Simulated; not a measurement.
# NaVBr3 in the perovskite structure: Coulomb interactions for a low-energy model, part 2 of 2

Wanted: U, U′ and J for a model of NaVBr3 in the perovskite structure, with the screening inside the target bands removed.

LDA, without spin polarisation; plane waves, no spin–orbit coupling.

So far. Step 4 (Target: d shell, bands v2 to c3 (sum over bands …): On average 86 % of these bands' weight lies on the d shell and 9 % on ligand p. Step 5 (Target: d shell, bands v2 to c3 (loose bound, smooth …): On average 86 % of these bands' weight lies on the d shell and 9 % on ligand p.

## 6. Target: d shell with ligand p, bands v11 to c3 (loose bound)

With the ligand bands in the model the orbitals are more compact and transitions between ligand and shell no longer screen. The screening is solved for all empty bands at once, to a loose bound.

input.yaml

```yaml
crystal:
  lattice:
    - [5.301018902, 0.0, 0.0]
    - [0.0, 5.301018902, 0.0]
    - [0.0, 0.0, 5.301018902]
  atoms:
    - { symbol: Na, position: [0.5, 0.5, 0.5] }
    - { symbol: V, position: [0.0, 0.0, 0.0] }
    - { symbol: Br, position: [0.5, 0.0, 0.0] }
    - { symbol: Br, position: [0.0, 0.5, 0.0] }
    - { symbol: Br, position: [0.0, 0.0, 0.5] }
kpoints:
  mp_grid: { grid: [3, 3, 3] }
hamiltonian:
  xc: lda
scf:
  occupations: { method: fermi_dirac, width: 0.1 }
  n_extra_bands: 16
output:
  eigenvalues: true
  crpa:
    kmesh: [3, 3, 3]
    target_bands: [v11, c3]
    projections: [{ species: V, l: d }, { species: Br, l: p }]
    accuracy: low
magnetization:
  spin_polarized: false
```

Command:

```sh
$ dft run input.yaml --threads 4 --pin off --max-ram 8192MiB --backend cpu --events-out ev --progress --plain --runs-dir out
```

Numbers of over 12 decimals in the logs are rounded to 6 here.

Log:

```text
[...]
Crystal: 5 atoms, lattice volume = 148.963 Å³
Basis set: ecut = 420 eV, 2945 PW (Γ)
Bands: 38, of which v1, the nominal top of the filled ones, is band 22 counted from 1 (21 counted from 0)
Symmetry: 48 space group operations
[...]
k-points: 4 of 27
[...]
screened: U = 5.2799 eV, U' = 4.3854 eV, J = 0.4339 eV
      screened, to within: U = 8.4e-2 eV, U' = 8.4e-2 eV, J = 1.3e-2 eV
      bare: V = 11.9621 eV, V' = 10.6114 eV, J = 0.6548 eV
    Site 4, 4P, 3 of 3 p orbitals (Wannier functions 12, 13, 14; wannier90's mr 1, 2, 3):
      screened: U = 5.2799 eV, U' = 4.3854 eV, J = 0.4339 eV
      screened, to within: U = 8.4e-2 eV, U' = 8.4e-2 eV, J = 1.3e-2 eV
      bare: V = 11.9621 eV, V' = 10.6114 eV, J = 0.6548 eV
[...]
[key lines of the parts left out:]
SCF converged after 8 iterations
Free energy (F): -12411.495271 eV
Fermi energy:    4.839403 eV
```

Wall time 33 s (4 threads of Arm Neoverse V2, shared host); peak memory 0.9 GiB; 2.1 min of CPU time.

On average 34 % of these bands' weight lies on the d shell and 61 % on ligand p.

```csv
shell,U (eV),U′ (eV),J (eV),bare U (eV),bare J (eV)
V2 d,6.57,5.61,0.48,17.45,0.59
Br3 p,5.28,4.39,0.43,11.96,0.65
Br4 p,5.28,4.39,0.43,11.96,0.65
Br5 p,5.28,4.39,0.43,11.96,0.65
```

## 7. Target: d shell with ligand p, bands v11 to c3 (sum over bands, screening cutoff 136 eV, 20 empty bands)

With the ligand bands in the model the orbitals are more compact and transitions between ligand and shell no longer screen. The screening is summed over a limited number of empty bands, which is cheaper and leaves a tail out.

input.yaml, as its differences from that of step 6:

```diff
@@ -24,3 +24,5 @@
     projections: [{ species: V, l: d }, { species: Br, l: p }]
-    accuracy: low
+    accuracy: sum_over_states
+    n_empty_bands: 20
+    ecut_chi: 136
 magnetization:
```

Log:

```text
[...]
Crystal: 5 atoms, lattice volume = 148.963 Å³
Basis set: ecut = 420 eV, 2945 PW (Γ)
Bands: 38, of which v1, the nominal top of the filled ones, is band 22 counted from 1 (21 counted from 0)
Symmetry: 48 space group operations
[...]
k-points: 4 of 27
[...]
screened: U = 5.7810 eV, U' = 4.6072 eV, J = 0.5727 eV
      bare: V = 11.9621 eV, V' = 10.6114 eV, J = 0.6548 eV
    Site 3, 4P, 3 of 3 p orbitals (Wannier functions 9, 10, 11; wannier90's mr 1, 2, 3):
      screened: U = 5.7810 eV, U' = 4.6072 eV, J = 0.5727 eV
      bare: V = 11.9621 eV, V' = 10.6114 eV, J = 0.6548 eV
    Site 4, 4P, 3 of 3 p orbitals (Wannier functions 12, 13, 14; wannier90's mr 1, 2, 3):
      screened: U = 5.7810 eV, U' = 4.6072 eV, J = 0.5727 eV
      bare: V = 11.9621 eV, V' = 10.6114 eV, J = 0.6548 eV
[...]
[key lines of the parts left out:]
SCF converged after 8 iterations
Free energy (F): -12411.495271 eV
Fermi energy:    4.839403 eV
```

It took 16 s on 4 threads; peak memory 0.7 GiB.

On average 34 % of these bands' weight lies on the d shell and 61 % on ligand p.

```csv
shell,U (eV),U′ (eV),J (eV),bare U (eV),bare J (eV)
V2 d,7.53,6.46,0.52,17.45,0.59
Br3 p,5.78,4.61,0.57,11.96,0.65
Br4 p,5.78,4.61,0.57,11.96,0.65
Br5 p,5.78,4.61,0.57,11.96,0.65
```

## 8. Target: d shell with ligand p, bands v11 to c3 (loose bound, smooth pair densities)

With the ligand bands in the model the orbitals are more compact and transitions between ligand and shell no longer screen. The screening is solved for all empty bands at once, to a loose bound. Pair densities without the part inside the atoms miss short-range charge.

input.yaml, as its differences from that of step 7:

```diff
@@ -24,5 +24,4 @@
     projections: [{ species: V, l: d }, { species: Br, l: p }]
-    accuracy: sum_over_states
-    n_empty_bands: 20
-    ecut_chi: 136
+    accuracy: low
+    pair_densities: pseudo
 magnetization:
```

Log:

```text
[...]
Crystal: 5 atoms, lattice volume = 148.963 Å³
Basis set: ecut = 420 eV, 2945 PW (Γ)
Bands: 38, of which v1, the nominal top of the filled ones, is band 22 counted from 1 (21 counted from 0)
Symmetry: 48 space group operations
[...]
k-points: 4 of 27
[...]
screened, sum over states alone: U = 5.6594 eV, U' = 4.5022 eV, J = 0.5592 eV
      bare: V = 11.9621 eV, V' = 10.6114 eV, J = 0.6548 eV
    Site 4, 4P, 3 of 3 p orbitals (Wannier functions 12, 13, 14; wannier90's mr 1, 2, 3):
      screened: U = 5.2885 eV, U' = 4.3845 eV, J = 0.4385 eV
      screened, to within: U = 4.3e-2 eV, U' = 4.3e-2 eV, J = 6.5e-3 eV
      screened, sum over states alone: U = 5.6594 eV, U' = 4.5022 eV, J = 0.5592 eV
      bare: V = 11.9621 eV, V' = 10.6114 eV, J = 0.6548 eV
[...]
[key lines of the parts left out:]
SCF converged after 8 iterations
Free energy (F): -12411.495271 eV
Fermi energy:    4.839403 eV
```

Elapsed: 38 s, on 4 threads; peak memory 0.87 GiB.

On average 34 % of these bands' weight lies on the d shell and 61 % on ligand p.

```csv
shell,U (eV),U′ (eV),J (eV),bare U (eV),bare J (eV)
V2 d,6.59,5.60,0.49,17.45,0.59
Br3 p,5.29,4.38,0.44,11.96,0.65
Br4 p,5.29,4.38,0.44,11.96,0.65
Br5 p,5.29,4.38,0.44,11.96,0.65
```

## 9. All models together

```csv
target,settings,U(V) (eV),J (eV),U over bare U,CPU time
d shell,loose bound,3.81,0.40,0.25,37 s
d shell,"sum over bands, screening cutoff 136 eV, 20 empty bands",4.22,0.44,0.27,12 s
d shell,"loose bound, smooth pair densities",3.83,0.41,0.25,40 s
d shell with ligand p,loose bound,6.57,0.48,0.38,2.1 min
d shell with ligand p,"sum over bands, screening cutoff 136 eV, 20 empty bands",7.53,0.52,0.43,62 s
d shell with ligand p,"loose bound, smooth pair densities",6.59,0.49,0.38,2.4 min
```

## 10. Results

```yaml
u_v_d_shell: 3.81 eV
u_v_d_shell_with_ligand_p: 6.57 eV
j_v_d_shell: 0.396 eV
j_v_d_shell_with_ligand_p: 0.476 eV
```

In words: For V in NaVBr3 in the perovskite structure the d shell model has U = 3.81 eV and J = 0.40 eV. In the d shell model screening cuts U from 15.5 to 3.81 eV, while J keeps 78 % of its bare value, since exchange moves no net charge and is hard to screen. U depends on the model: 3.81 eV for d shell and 6.57 eV for d shell with ligand p. A wider target removes more screening and makes the orbitals more compact. The plain sum over bands gives 4.22 eV, +11 % from the bounded value, at 0.32 times its CPU time. The open shell is treated without spin polarisation, as is usual for a model's starting point; a magnetic state would screen otherwise. The values are static and belong to projected orbitals on a coarse mesh, with which they are not converged; they are not the U of linear response. The cell was built from a prototype and relaxed; a distortion that needs a larger cell, or another structure that the compound may prefer, is not captured.

[Logs and program files are shortened in this print: banners, set-up blocks, solver, clock and traceback lines can be left out without a mark of their own.]

[Logs are printed without paths, hosts, clocks, repeated set-up lines and the standing remarks that a program may print on its own settings, such as how far it seeks lower states.]

[Hosts, paths, dates, database ids (printed as entryN), source tags and the programs' standing remarks are cut or masked in the printed files.]

[Where a cell is said to come from a database of computed structures, the database is the Materials Project.]
